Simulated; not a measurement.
**Bands, cutoff and cost in G0W0 for NiS2 (pentagonal sheet)**

Wanted: a G0W0 gap for NiS2 (pentagonal sheet) that is converged in bands and cutoff, or an estimate of the limit.

Method: G0W0 on PBE, plane waves, PAW.

In doubt: one-shot GW on d or f shells is unsure, so the values of those runs are not to be relied on.

**1. The starting structure**

The cell holds 6 atoms: 2 Ni and 4 S. Cell: a = 5.219 Å, b = 5.330 Å, c = 25.500 Å, α = 90.0°, β = 90.0°, γ = 90.0°. Vacuum lies along c.

The structure was relaxed with PBE. The runs that relaxed it are not among those shown. The default PAW set here is soft_2. Its files were made with PBE. The Coulomb interaction is cut off across the vacuum.

**2. 138 empty bands, screening to 19.5 eV**

Now the one-shot GW correction: screening in the RPA, then the self-energy of the levels asked for.

input.yaml reads:

```yaml
crystal:
  lattice:
    - [5.2194619928, 0.0, 0.0]
    - [0.0, 5.3295523512, 0.0]
    - [0.0, 0.0, 25.5]
  atoms:
    - { symbol: Ni, position: [0.0, 0.0, 0.5] }
    - { symbol: Ni, position: [0.5, 0.5, 0.5] }
    - { symbol: S, position: [0.1173714194, 0.3756028485, 0.4774467022] }
    - { symbol: S, position: [0.8826285806, 0.6243971515, 0.5225532978] }
    - { symbol: S, position: [0.3826285806, 0.8756028485, 0.4774467022] }
    - { symbol: S, position: [0.6173714194, 0.1243971515, 0.5225532978] }
  periodic: [true, true, false]
kpoints:
  mp_grid: { grid: [4, 4, 1] }
hamiltonian:
  xc: pbe
scf:
  occupations: { method: fixed }
gw:
  n_empty_bands: 138
  ecut_chi: 19.5
  qp_bands: [v2, c2]
  qp_kpoints: band_edges
  screening: { model: contour_deformation }
```

Started as:

```
> dft run input.yaml --threads 8 --pin off --max-ram 17510MiB --backend cpu --events-out ev --progress --plain --runs-dir out
```

Numbers of over 12 decimals in the logs are rounded to 6 here.

What it wrote:

```text
Engine: dft, x86_64-unknown-linux-gnu
Pseudopotentials: kind: paw
Pseudopotential: Ni, paw, valence charge 18, recommended cutoff 420 eV (normal), Ni.paw
Pseudopotential: S, paw, valence charge 6, recommended cutoff 420 eV (normal), S.paw
Functional definition: PBE
  parameter kappa = 0.804
  parameter beta = 0.066725
  exchange = pbe_x(kappa = kappa, mu = beta*pi^2/3)
  correlation = pbe_c(beta = beta)
Crystal: 6 atoms, lattice volume = 709.344 Å³
Basis set: ecut = 420 eV, 13853 PW (Γ)
Bands: 36, of which v1, the nominal top of the filled ones, is band 30 counted from 1 (29 counted from 0)
Symmetry: 4 space group operations
Space group: P21/c (ITA 14), of the structure as read, at distance tolerance 8.9e-5 Å
k-points: 9 of 16
Non-local potential: Ni, projectors of the file, l = 0: 3, l = 1: 2, l = 2: 3, l = 3: 1
Non-local potential: S, projectors of the file, l = 0: 2, l = 1: 2, l = 2: 2
PAW form: soft (Blöchl's): semilocal exchange-correlation on the pseudo side does not see the compensation charge
PAW one-centre angular grid: Ni, 590 points (default); XC on 64 Gauss nodes
PAW one-centre angular grid: S, 110 points (default); XC on 64 Gauss nodes
Initial density: superposition of atomic densities (neutral atoms: chi_scale 0, normalization atom), corrected by the library's trained network
Initial wavefunctions: pseudopotential atomic-orbital guess
Functional: x = pbe(κ = 0.804, μ = 0.219515), c = pbe(β = 0.066725)
SCF iter   1: F=—  HF=-15289.251888 eV  |F-HF|=—  |Δ(HF+E_count)|=         —  Δρ=2.93e-3  dr2=2.09e-2  ethr=1.77e-3  ⟨swp⟩=7.7  Hψ=1592  notcnv=0  defer=36
preconditioner: auto → Resta (q_TF=auto, 1.808 Å⁻¹)  ε∞=2.4  [insulator: Δε(μ)=0.886 eV  Ē_g=7.698 eV  n_scr=78 (ndim 8)  ℏωp=9.2 eV  f_vac=0.809  ε∞_Penn≈2.4  vacuum switching on, ρ_ref=4.3e-3 e/Å³]
SCF iter   2: F=—  HF=-15289.249274 eV  |F-HF|=—  |Δ(HF+E_count)|=   2.61e-3  Δρ=2.27e-3  dr2=1.82e-2  ethr=3.48e-5  ⟨swp⟩=3.4  Hψ=872  notcnv=0  defer=36
SCF iter   3: F=—  HF=-15289.257697 eV  |F-HF|=—  |Δ(HF+E_count)|=   8.42e-3  Δρ=4.17e-3  dr2=9.38e-2  ethr=3.03e-5  ⟨swp⟩=3.8  Hψ=713  notcnv=0  defer=36  recentre
SCF iter   4: F=—  HF=-15289.247303 eV  |F-HF|=—  |Δ(HF+E_count)|=   1.04e-2  Δρ=1.98e-4  dr2=1.75e-4  ethr=3.03e-5  ⟨swp⟩=3.2  Hψ=613  notcnv=0  defer=36
SCF iter   5: F=—  HF=-15289.247474 eV  |F-HF|=—  |Δ(HF+E_count)|=   1.71e-4  Δρ=1.50e-4  dr2=9.65e-5  ethr=2.92e-7  ⟨swp⟩=3.3  Hψ=761  notcnv=0  defer=36
SCF iter   6: F=—  HF=-15289.247486 eV  |F-HF|=—  |Δ(HF+E_count)|=   1.18e-5  Δρ=2.21e-5  dr2=3.24e-6  ethr=1.61e-7  ⟨swp⟩=2.9  Hψ=556  notcnv=0  defer=36
SCF iter   7: F=—  HF=-15289.247487 eV  |F-HF|=—  |Δ(HF+E_count)|=   1.07e-6  Δρ=4.89e-6  dr2=1.35e-7  ethr=5.40e-9  ⟨swp⟩=3.2  Hψ=630  notcnv=0  defer=36
SCF iter   8: F=-15289.247487 eV  HF=-15289.247487 eV  |F-HF|=2.77e-8  |Δ(HF+E_count)|=   1.41e-7  Δρ=2.91e-6  dr2=3.43e-8  ethr=1.67e-10  ⟨swp⟩=19.9  Hψ=1717  notcnv=0
SCF 1 converged in 8 iterations: F = -15289.247487 eV  dr2 = 3.43e-8
  greatest PAW one-centre occupation: 1.001 electrons in one spin orbital (limit 2), on the Ni atom at site 0 (counted from 0), in its partial waves of l = 1
NSCF: frozen V_eff on 9 k-points
G₀W₀ screening: q 1/9
[... further progress lines ...]
SCF converged after 8 iterations
Free energy (F): -15289.247487 eV
Harris-Foulkes:  -15289.247487 eV  (|F-HF|=2.77e-8)
Internal energy: -15289.247487 eV  (E = F + TS)
E sigma→0 (E₀):  -15289.247487 eV
Fermi energy:    -5.284847 eV
--- Per-component energies (eV) ---
  E_band       = -1697.520452
  E_kinetic    = 994.380546
  E_local      = -76550.887364  (includes V_loc(G=0)·N_el)
  E_nonlocal   = 1388.711926
  E_hartree    = 37056.911730
  E_xc         = -556.464029
  E_vxc        = -566.285341  (∫ρ·V_xc dr)
  E_paw        = -5664.269947  (= ΣΔE_a)
  E_vpaw       = -1077.240925  (= ΣTr[D̂ρ^β])
  E_aug_tail   = 0.001024  (compensation charges beyond the density's cutoff)
  E_ewald      = 28042.368627
  E_smearing   = -0.000000  (= −TS)
  E_closure    = -0.000000  (closes the sum)
  Σ components = -15289.247487   (vs F -15289.247487, Δ=0.00e0)
--- Band table (eV; the first three rows and the last of 9) ---
  k-point 0: bands = [... 26 lower, -6.1554, -5.8642, -5.7568, -5.2848, -4.0046, -3.1334, -2.7259, -2.5533, ... 2 higher]
  k-point 1: bands = [... 26 lower, -6.1585, -5.9126, -5.8049, -5.4060, -4.0981, -3.7400, -3.2140, -2.3699, ... 2 higher]
  k-point 2: bands = [... 26 lower, -6.0164, -6.0164, -5.6970, -5.6970, -4.0238, -4.0238, -3.1616, -3.1616, ... 2 higher]
  k-point 8: bands = [... 26 lower, -6.3202, -6.3202, -6.0404, -6.0404, -4.4709, -4.4709, -2.1981, -2.1981, ... 2 higher]
--- G₀W₀: contour deformation, 7 samples at zero and on the imaginary axis and 1 off it, 16 q-points, 138 empty bands' worth ---
  eigenvalues of the whole cell's RPA ε∞ on this k-mesh (on a slab, of 1 + 4πα/V) = 1.1138, 3.4826, 3.5309; static W/v taken at q = 0 is 0.519362
  gw.qp_kpoints: band_edges: 9 of 9 stored k-points solved, in 1 pass; an edge of the gap read off the rows below is read off those points alone
  `?` marks the rows in doubt; gw_qp.tsv's column doubts and the gw_qp event give each row's grounds
    ik  band        ε_KS         Σx   Σc(E_QP)       V_xc       Z   E_QP_lin       E_QP  E_QP is
     0    29     -5.7568   -38.2978     5.5255   -31.9132  0.6263    -6.6902    -6.6158  root
     0    30     -5.2848   -33.9056     4.9790   -28.1380  0.6418    -6.1390    -6.0734  root
     0    31     -4.0046   -24.5154    -1.9969   -27.2125  0.6600    -3.2636    -3.3045  root
     0    32     -3.1334   -10.1201    -3.6804   -14.9342  0.6801    -1.8772    -1.9998  root ?
     1    29     -5.8049   -37.2350     5.7192   -30.6481  0.6217    -6.7533    -6.6726  root
     1    30     -5.4060   -32.3129     4.7783   -26.8252  0.6432    -6.1632    -6.1154  root
     1    31     -4.0981   -23.4900    -2.2454   -26.5761  0.6678    -3.1968    -3.2573  root
     1    32     -3.7400   -17.8137    -2.7182   -21.4168  0.6795    -2.7861    -2.8550  root
     2    29     -5.6970   -31.4309     4.5172   -26.2705  0.6467    -6.3751    -6.3402  root
     2    30     -5.6970   -31.4309     4.5172   -26.2705  0.6467    -6.3751    -6.3402  root
     2    31     -4.0238   -20.3896    -2.7838   -24.2150  0.6729    -2.8740    -2.9822  root ?
     2    32     -4.0238   -20.3896    -2.7838   -24.2150  0.6729    -2.8740    -2.9822  root ?
     3    29     -5.8549   -36.2102     5.3738   -30.0740  0.6241    -6.6781    -6.6174  root
     3    30     -5.3507   -31.4953     4.5941   -26.2223  0.6478    -6.0702    -6.0297  root
     3    31     -4.1242   -22.0521    -2.2954   -25.1954  0.6716    -3.2172    -3.2763  root
     3    32     -3.3483   -16.3050    -3.1480   -20.4335  0.6649    -2.2715    -2.3677  root
     4    29     -5.9000   -38.7048     6.7299   -31.0144  0.6012    -6.9775    -6.8605  root ?
     4    30     -5.5577   -31.3258     4.6595   -26.0044  0.6428    -6.2592    -6.2196  root
     4    31     -4.0421   -22.0063    -2.5680   -25.5577  0.6681    -2.9660    -3.0587  root
     4    32     -3.8878   -19.8655    -2.5922   -23.3887  0.6762    -2.8781    -2.9568  root
     5    29     -5.9592   -36.3969     5.8624   -29.6927  0.6117    -6.8767    -6.8009  root
     5    30     -5.9592   -36.3969     5.8624   -29.6927  0.6117    -6.8767    -6.8009  root
     5    31     -4.2807   -22.4257    -2.3751   -25.7927  0.6765    -3.2054    -3.2889  root
     5    32     -4.2807   -22.4257    -2.3751   -25.7927  0.6765    -3.2054    -3.2889  root
     6    29     -5.5387   -32.7306     4.6990   -27.3086  0.6470    -6.3075    -6.2617  root
     6    30     -5.5387   -32.7306     4.6990   -27.3086  0.6470    -6.3075    -6.2617  root
     6    31     -3.9805   -19.2316    -2.7730   -23.0314  0.6754    -2.8543    -2.9538  root
     6    32     -3.9805   -19.2316    -2.7730   -23.0314  0.6754    -2.8543    -2.9538  root
     7    29     -5.7798   -32.7721     4.9213   -27.1434  0.6362    -6.5353    -6.4872  root
     7    30     -5.7798   -32.7721     4.9213   -27.1434  0.6362    -6.5353    -6.4872  root
     7    31     -4.0814   -22.2270    -2.6849   -25.9739  0.6695    -2.9058    -3.0194  root ?
     7    32     -4.0814   -22.2270    -2.6849   -25.9739  0.6695    -2.9058    -3.0194  root ?
     8    29     -6.0404   -39.3231     6.8800   -31.4926  0.5898    -7.1085    -6.9909  root ?
     8    30     -6.0404   -39.3231     6.8800   -31.4926  0.5898    -7.1085    -6.9909  root ?
     8    31     -4.4709   -26.1091    -2.0134   -29.0753  0.6716    -3.4547    -3.5181  root
     8    32     -4.4709   -26.1091    -2.0134   -29.0753  0.6716    -3.4547    -3.5181  root
```

It took 25 s on 8 threads of Intel Xeon 6975P-C (Granite Rapids), shared host; peak memory 2.7 GiB.

This step gave:

```yaml
bands_summed: 168
plane_waves_in_the_screening_matrix: 131
q_points_in_the_mesh: 16
g0w0_gap_on_the_mesh: 2.512 eV
k_of_the_valence_top: 0.25, 0, 0
k_of_the_conduction_bottom: -0.5, -0.5, 0
starting_gap_on_the_mesh: 0.8139 eV
z_at_the_valence_top: 0.6478
z_at_the_conduction_bottom: 0.6716
least_direct_g0w0_gap_on_the_computed_points: 2.753 eV
```

The gap on the mesh goes from 0.81 eV to 2.51 eV, a correction of +1.70 eV, though a band edge has moved to another state.

**3. 392 empty bands, screening to 39 eV**

Another rung: the empty bands reach about as high as the screening cutoff, so the two stay in balance.

input.yaml: that of step 2 with these lines changed.

```diff
@@ -20,4 +20,4 @@
 gw:
-  n_empty_bands: 138
-  ecut_chi: 19.5
+  n_empty_bands: 392
+  ecut_chi: 39.0
   qp_bands: [v2, c2]
```

What it wrote:

```text
[...]
Crystal: 6 atoms, lattice volume = 709.344 Å³
Basis set: ecut = 420 eV, 13853 PW (Γ)
Bands: 36, of which v1, the nominal top of the filled ones, is band 30 counted from 1 (29 counted from 0)
Symmetry: 4 space group operations
[...]
k-points: 9 of 16
[...]
SCF iter   1: F=—  HF=-15289.251888 eV  |F-HF|=—  |Δ(HF+E_count)|=         —  Δρ=2.93e-3  dr2=2.09e-2  ethr=1.77e-3  ⟨swp⟩=7.7  Hψ=1592  notcnv=0  defer=36
[...]
SCF iter   8: F=-15289.247487 eV  HF=-15289.247487 eV  |F-HF|=2.77e-8  |Δ(HF+E_count)|=   1.41e-7  Δρ=2.91e-6  dr2=3.43e-8  ethr=1.67e-10  ⟨swp⟩=19.9  Hψ=1717  notcnv=0
SCF 1 converged in 8 iterations: F = -15289.247487 eV  dr2 = 3.43e-8
[...]
NSCF: frozen V_eff on 9 k-points
G₀W₀ screening: q 1/9
[... further progress lines ...]
SCF converged after 8 iterations
Free energy (F): -15289.247487 eV
[...]
Internal energy: -15289.247487 eV  (E = F + TS)
E sigma→0 (E₀):  -15289.247487 eV
Fermi energy:    -5.284847 eV
[...]
--- Band table (eV; the first three rows and the last of 9) ---
  k-point 0: bands = [... 26 lower, -6.1554, -5.8642, -5.7568, -5.2848, -4.0046, -3.1334, -2.7259, -2.5533, ... 2 higher]
  k-point 1: bands = [... 26 lower, -6.1585, -5.9126, -5.8049, -5.4060, -4.0981, -3.7400, -3.2140, -2.3699, ... 2 higher]
  k-point 2: bands = [... 26 lower, -6.0164, -6.0164, -5.6970, -5.6970, -4.0238, -4.0238, -3.1616, -3.1616, ... 2 higher]
  k-point 8: bands = [... 26 lower, -6.3202, -6.3202, -6.0404, -6.0404, -4.4709, -4.4709, -2.1981, -2.1981, ... 2 higher]
[...]
0    29     -5.7568   -38.2978     6.1092   -31.9132  0.6043    -6.0375    -6.0321  root
     0    30     -5.2848   -33.9056     5.4391   -28.1380  0.6216    -5.6207    -5.6133  root
     0    31     -4.0046   -24.5154    -1.8835   -27.2125  0.6410    -3.1331    -3.1911  root
     0    32     -3.1334   -10.1201    -3.9098   -14.9342  0.6719    -2.1638    -2.2291  root
     1    29     -5.8049   -37.2350     6.2727   -30.6481  0.6007    -6.1268    -6.1191  root
     1    30     -5.4060   -32.3129     5.1853   -26.8252  0.6237    -5.7147    -5.7083  root
     1    31     -4.0981   -23.4900    -2.1963   -26.5761  0.6493    -3.1415    -3.2083  root
     1    32     -3.7400   -17.8137    -2.7667   -21.4168  0.6663    -2.8444    -2.9035  root
[...]
4    29     -5.9000   -38.7048     7.2967   -31.0144  0.5815    -6.3078    -6.2937  root ?
[...]
5    29     -5.9592   -36.3969     6.3842   -29.6927  0.5922    -6.2875    -6.2791  root ?
     5    30     -5.9592   -36.3969     6.3842   -29.6927  0.5922    -6.2875    -6.2791  root ?
[...]
7    31     -4.0814   -22.2270    -2.7397   -25.9739  0.6520    -2.9765    -3.0742  root
     7    32     -4.0814   -22.2270    -2.7397   -25.9739  0.6520    -2.9765    -3.0742  root
     8    29     -6.0404   -39.3231     7.4610   -31.4926  0.5699    -6.4225    -6.4099  root ?
     8    30     -6.0404   -39.3231     7.4610   -31.4926  0.5699    -6.4225    -6.4099  root ?
     8    31     -4.4709   -26.1091    -1.9541   -29.0753  0.6516    -3.3880    -3.4588  root
     8    32     -4.4709   -26.1091    -1.9541   -29.0753  0.6516    -3.3880    -3.4588  root
```

Elapsed: 1.8 min, on 8 threads; peak memory 6.4 GiB.

Numbers from this step:

```yaml
bands_summed: 422
plane_waves_in_the_screening_matrix: 405
q_points_in_the_mesh: 16
g0w0_gap_on_the_mesh: 2.154 eV
k_of_the_valence_top: 0, 0, 0
k_of_the_conduction_bottom: -0.5, -0.5, 0
starting_gap_on_the_mesh: 0.8139 eV
z_at_the_valence_top: 0.6216
z_at_the_conduction_bottom: 0.6516
least_direct_g0w0_gap_on_the_computed_points: 2.398 eV
```

Against the run with 4×4×1 mesh, 138 empty bands, screening to 19.5 eV, the gap moves by −0.36 eV.

**4. 844 empty bands, screening to 65 eV**

input.yaml: that of step 3 with these lines changed.

```diff
@@ -19,5 +19,6 @@
   occupations: { method: fixed }
+  convergence: { dr2_threshold: 1.0e-10 }
 gw:
-  n_empty_bands: 392
-  ecut_chi: 39.0
+  n_empty_bands: 844
+  ecut_chi: 65.0
   qp_bands: [v2, c2]
```

What it wrote:

```text
[...]
Crystal: 6 atoms, lattice volume = 709.344 Å³
Basis set: ecut = 420 eV, 13853 PW (Γ)
Bands: 36, of which v1, the nominal top of the filled ones, is band 30 counted from 1 (29 counted from 0)
Symmetry: 4 space group operations
[...]
k-points: 9 of 16
[...]
7    32     -4.0814   -22.2271    -2.8492   -25.9740  0.6443    -3.1125    -3.1836  root
     8    29     -6.0403   -39.3230     7.7345   -31.4926  0.5627    -6.1369    -6.1362  root ?
     8    30     -6.0403   -39.3230     7.7345   -31.4926  0.5627    -6.1369    -6.1362  root ?
     8    31     -4.4709   -26.1091    -2.0091   -29.0753  0.6431    -3.4536    -3.5138  root
     8    32     -4.4709   -26.1091    -2.0091   -29.0753  0.6431    -3.4536    -3.5138  root
[key lines of the parts left out:]
SCF converged after 11 iterations
Free energy (F): -15289.247487 eV
Fermi energy:    -5.284783 eV
```

The job ended after 4.3 min (8 threads; peak memory 13 GiB).

This step gave:

| Quantity | Value |
| --- | --- |
| bands summed | 874 |
| plane waves in the screening matrix | 853 |
| G0W0 gap on the mesh | 1.928 eV |
| k of the valence top | 0, 0, 0 |
| k of the conduction bottom | -0.5, -0.5, 0 |
| starting gap on the mesh | 0.8139 eV |
| least direct G0W0 gap on the computed points | 2.205 eV |

Against the run with 4×4×1 mesh, 392 empty bands, screening to 39 eV, the gap moves by −0.23 eV.

(Part 1 of 2 ends here.)

[Paths, hosts, dates, memory and timing lines, banners, echoed tables and standing remarks are left out of the program output.]

[Logs are printed without paths, hosts, clocks, repeated set-up lines and the standing remarks that a program may print on its own settings, such as how far it seeks lower states.]

[Runs of the session that timed out or met a known fault of the program may be left out.]

[Cells called generated may have been cut or substituted from an entry of the Crystallography Open Database or the Materials Project.]

[Hosts, paths, dates, database ids (printed as entryN), source tags and the programs' standing remarks are cut or masked in the printed files.]
